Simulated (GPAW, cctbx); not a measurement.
# Bonding in HgF2 as X-rays see it

Question: by how much does bonding change the X-ray structure factors of HgF2, how firmly does DFT give the change, and what does a routine refinement make of it?

The structure was built from the fluorite structure type, with a starting volume within about 10 % of a database entry's, and then relaxed; it need not be the stable form. All numbers below are calculated.

### 1. Find the equilibrium geometry

The density hangs on the geometry, so cell and atoms are relaxed first, with the symmetry held. The cutoff is set higher than for the density because stress converges slowly with plane waves.

Settings: GPAW 26.7.0, PBE, 670 eV, 4×4×4 k-points, Fermi–Dirac width 0.05 eV, BFGS to 0.03 eV/Å.

```text
cell
1.0
     0.000000000    2.862688431    2.862688431
     2.862688431    0.000000000    2.862688431
     2.862688431    2.862688431    0.000000000
Hg F
1 2
Direct
0.000000000 0.000000000 0.000000000
0.250000000 0.250000000 0.250000000
0.750000000 0.750000000 0.750000000
```

```console
$ OMP_NUM_THREADS=1 gpaw python run.py > gpaw.log
```

```text
BFGS:    0       -8.761592        0.337206
BFGS:    1       -8.765619        0.301782
BFGS:    2       -8.778367        0.014994
cell  3.9870 3.9870 3.9870  60.00 60.00 60.00
volume 44.816 A^3, largest force 0.000 eV/A, largest stress 0.16 GPa
```

After 2 steps the volume has changed by -4.5 % and the energy by -0.017 eV; the largest stress left is 0.16 GPa. With N, O or F the basis is still incomplete for stress at this cutoff, so the printed stress understates the error and the volume may be off by a per cent or two. It took 48 s on 1 core of Intel(R) Xeon(R) Processor @ 2.80GHz (Skylake/Cascade Lake) (shared host), peak memory 0.18 GiB.

Relaxed structure: Fm-3m (no. 225), a = 5.6385 Å, b = 5.6385 Å, c = 5.6385 Å, α = 90.00°, β = 90.00°, γ = 90.00°.

```csv
atom,mult.,x,y,z
Hg1,4,0,0,0
F1,8,1/4,3/4,3/4
```

### 2. The all-electron density

X-rays see the whole electron density, so the PAW density is rebuilt with its core regions. Subtracting spherical free atoms from the same code cancels the cores and leaves the deformation density Δρ, the part due to bonding.

Settings: PBE, 550 eV, 6×6×6 k-points, Fermi–Dirac width 0.05 eV; primitive cell of 3 atoms.

```console
$ OMP_NUM_THREADS=1 gpaw python run.py > gpaw.log
```

```text
|iter:   1|       0s |  -10.310489 | -0.39 |       |
|iter:   2|       3s |   -9.843427 | -2.07 | -1.10 |
|iter:   3|       5s |   -8.709936 | -0.82 | -1.14 |
...
|iter:   7|      14s |   -8.740033c| -4.94 | -3.41 |
|iter:   8|      16s |   -8.740034c| -6.91 | -4.40c|
|iter:   9|      19s |   -8.740034c| -7.87c| -5.00c|
```

```text
grid (48, 48, 48)  electrons 98.000  moved by bonding 0.790 e
deformation density beyond 0.5 A of the nuclei: max 0.185, min -0.098 e/A^3
atom        x       y       z   Voronoi charge  moment
Hg1    0.0000  0.0000  0.0000      0.489       0.00
F 2    0.2500  0.2500  0.2500     -0.245       0.00
F 3    0.7500  0.7500  0.7500     -0.245       0.00
mean inner potential of superposed free atoms 15.613 V
total magnetic moment 0.000 muB
```

Deformation density in a plane through the shortest contact of the Hg atom at the origin, in 0.01 e/Å³ (clipped at ±99); x from -1.6 to 4.0 Å, y from 2.4 down to -2.4 Å:

```text
  7   .   .   .   7   2   0   0   0   0   0   0   1   5   .   .
  6   9   .   6   6   1   0  -1   0   0  -1   0   1   4   8   .
  2   5  10   8   3  -1  -2  -1  -1   0   0  -1   0   2   5   8
  0   0   0  -2  -5  -6  -5  -3  -1   0   1   1   0   0   1   2
  1  -3  -7  -7  -2  -6 -10  -5  -1   2   4   5   4   1   0   0
  4  -4  -8  12   .   4  -1  -8   0   7   7   .  11   3   0  -1
  6  -4  -4  16   .   .  11  -8   2  13   .   .   5   4   1   0
  4  -4  -8   7   .  16   0  -8   0   7   7   .  13   4   0  -1
  1  -3  -8  -9  -2  -4  -9  -4  -1   2   5   7   4   0  -2  -2
  0  -2  -4  -6  -6  -4   0   1   0   0  -1  -2  -6  -8  -8  -5
 -1  -1  -1  -2   0   5  10   8   4   0  -5  -9   0   5  -4  -9
  0  -1  -1   0   3  12   .   .  12   2  -7   0  10   .   9  -4
  0   0   0   0   4  10   .   .  14   3  -7   5   .   .   .  -1
```

Atoms in or within 0.15 Å of the plane: Hg (3.3, -2.3), Hg (0.0, 0.0), F (2.4, 0.0), F (-0.8, 2.3), F (0.8, -2.3) Å. Dots mark points within about 0.45 Å of a nucleus; large values next to them are atomic features.

F gains most (-0.24 e) and Hg loses most (+0.49 e), as electronegativity suggests. Such charges fall far short of formal ones, since overlapping free atoms already put density on their neighbours. Along the shortest contact from the Hg atom at the map's origin, Hg–F at 2.44 Å, Δρ is -0.04 e/Å³ at the midpoint and highest, +0.17, 0.56 Å from Hg (points within 0.5 Å of a nucleus left out): density leaves the middle of this contact. At the midpoints of other shortest contacts it is 0.00 (F–F, 2.82 Å) e/Å³. Point values carry grid noise of about 0.01 e/Å³. The run needed 9 iterations, 32 s.

### 3. From the density to structure factors

The Fourier components of Δρ, added to those of the free atoms, give the static X-ray structure factors; the Mott–Bethe relation turns them into the Fourier components V of the potential that fast electrons feel.

```text
static structure factors of the conventional cell: F in electrons, V (Mott-Bethe) in volts
   h  k  l      d  |F| table  |F| free   |F| DFT   change   |V| free  |V| DFT  change %
   1  1  1  3.2554   287.609   287.554   287.140   -0.414     8.792    8.904      1.3
   0  2  0  2.8192   222.919   223.252   221.302   -1.950     5.029    5.426      7.9
   0  2  2  1.9935   302.481   301.993   303.448    1.455     9.146    8.998     -1.6
   1  3  1  1.7001   242.547   242.234   242.756    0.522     5.747    5.708     -0.7
   2  2  2  1.6277   199.117   198.969   199.260    0.291     3.321    3.302     -0.6
   0  4  0  1.4096   259.607   259.221   259.521    0.299     6.746    6.731     -0.2
   1  3  3  1.2936   216.794   216.584   216.899    0.316     4.425    4.411     -0.3
   0  4  2  1.2608   183.841   183.668   183.865    0.197     2.615    2.607     -0.3
   2  4  2  1.1510   232.174   232.189   232.157   -0.032     5.413    5.414      0.0
   3  3  3  1.0851   198.770   198.810   198.633   -0.177     3.649    3.654      0.1
   1  5  1  1.0851   198.770   198.810   198.733   -0.077     3.649    3.651      0.1
   0  4  4  0.9968   212.794   213.015   212.832   -0.183     4.547    4.551      0.1
   1  5  3  0.9531   185.215   185.321   185.114   -0.207     3.128    3.133      0.2
   0  6  0  0.9397   162.439   162.414   162.242   -0.172     1.933    1.936      0.2
```

The largest X-ray change is -1.95 e on 020, 0.9 % of |F|. For electrons V goes as (Z − F)/g², so a change of F counts against Z − F, which is small at low angle and wherever the atoms' terms cancel: |V| of 020 moves by +7.9 % (5.03 to 5.43 V) against -0.9 % in |F|. The last three rows change by 0.21 e or less, against 1.95 e at the top: the effect is concentrated at low angle. The tabulated Hartree–Fock atoms differ from the free DFT atoms by up to 0.49 e, so the choice of reference atom matters too.

### 4. Which functional?

The same geometry is run with other functionals, to see whether the bonding signal is larger than the spread between approximations. Free atoms are LDA for LDA and PBE otherwise. Any other changed setting is in the row's label.

```csv
run,ΔF 020 (e),ΔF 022 (e),ΔF 131 (e),q(F) (e),moved (e),time
PBE,-1.950,+1.455,+0.522,-0.245,0.790,32 s
LDA,-1.822,+1.253,+0.468,-0.241,0.725,29 s
RPBE,-2.010,+1.583,+0.554,-0.245,0.833,31 s
PBE 4×4×4,-1.953,+1.458,+0.523,-0.245,0.791,16 s
```

At the base's settings ΔF(020) spans -2.010 to -1.822 e, a spread of 10 % of the PBE value; over the three listed reflections the spread is at most 23 %, so sign and size hold across the functionals. HSE06 4×4×4 gave no result (timeout). Times are from shared hosts.

### 5. What a spherical-atom refinement makes of it

Routine crystallography fits spherical atoms. To see the bias, intensities are simulated from tabulated atoms plus the DFT change ΔF, so that bonding alone can misfit (1458 reflections of the full sphere, merged to the counts below, to 0.5 Å, 0.5 % proportional noise plus counting noise, assumed isotropic U as listed, Δρ smeared by the mean U) and refined with cctbx over different ranges.

```csv
range,data,R1,GooF,U Hg1 (true 0.0023),U F1 (true 0.0048),largest shift (Å),"Δρ max, min (e/Å³)"
all data,58,0.0014,1.48,0.0023,0.0047,0.0000,"0.19, -0.12"
"low resolution, d > 0.84",18,0.0019,2.17,0.0024,0.0048,0.0000,"0.14, -0.10"
"high order, d < 0.75",35,0.0009,0.84,0.0023,0.0047,0.0000,"0.07, -0.09"
"occupancies free, d > 0.7",26,0.0015,1.60,0.0023,0.0058,0.0000,"0.09, -0.11"
```

With all data GooF is 1.48, so the misfit of spherical atoms stands above the noise; the top residual peak lies 0.49 Å from F and 2.19 Å from Hg. No U is off by more than 3 s.u. at low resolution. Symmetry fixes every coordinate, so the shifts are zero by construction. With Hg1 held at 1 and the scale free, the other occupancies refine to F1 1.022(0.007), on sites that are all full: they absorb part of the misfit, and only ratios to the fixed site mean anything.

### 6. Answer

Bonding moves 0.79 e in the primitive cell of HgF2 and changes the structure factors of the conventional cell in the table above by at most 1.95 e (020, 0.9 %). The shortest bond, Hg–F, has Δρ = -0.04 e/Å³ at its midpoint, a depletion. At the base's settings ΔF(020) spans -2.010 to -1.822 e, a spread of 10 % of the PBE value; over the three listed reflections the spread is at most 23 %, so sign and size hold across the functionals. With all data GooF is 1.48, so the misfit of spherical atoms stands above the noise. Limits: static density, frozen cores, no spin–orbit coupling; the cell was relaxed below the cutoff at which stress converges for N, O or F.

[Outputs are excerpts: Python notices, other lines and further rows are left out; steps that failed or that the build refused (PBEsol, TPSS) are not shown.]

[Logs are printed without paths, hosts, clocks, repeated set-up lines and the standing remarks that a program may print on its own settings, such as how far it seeks lower states.]
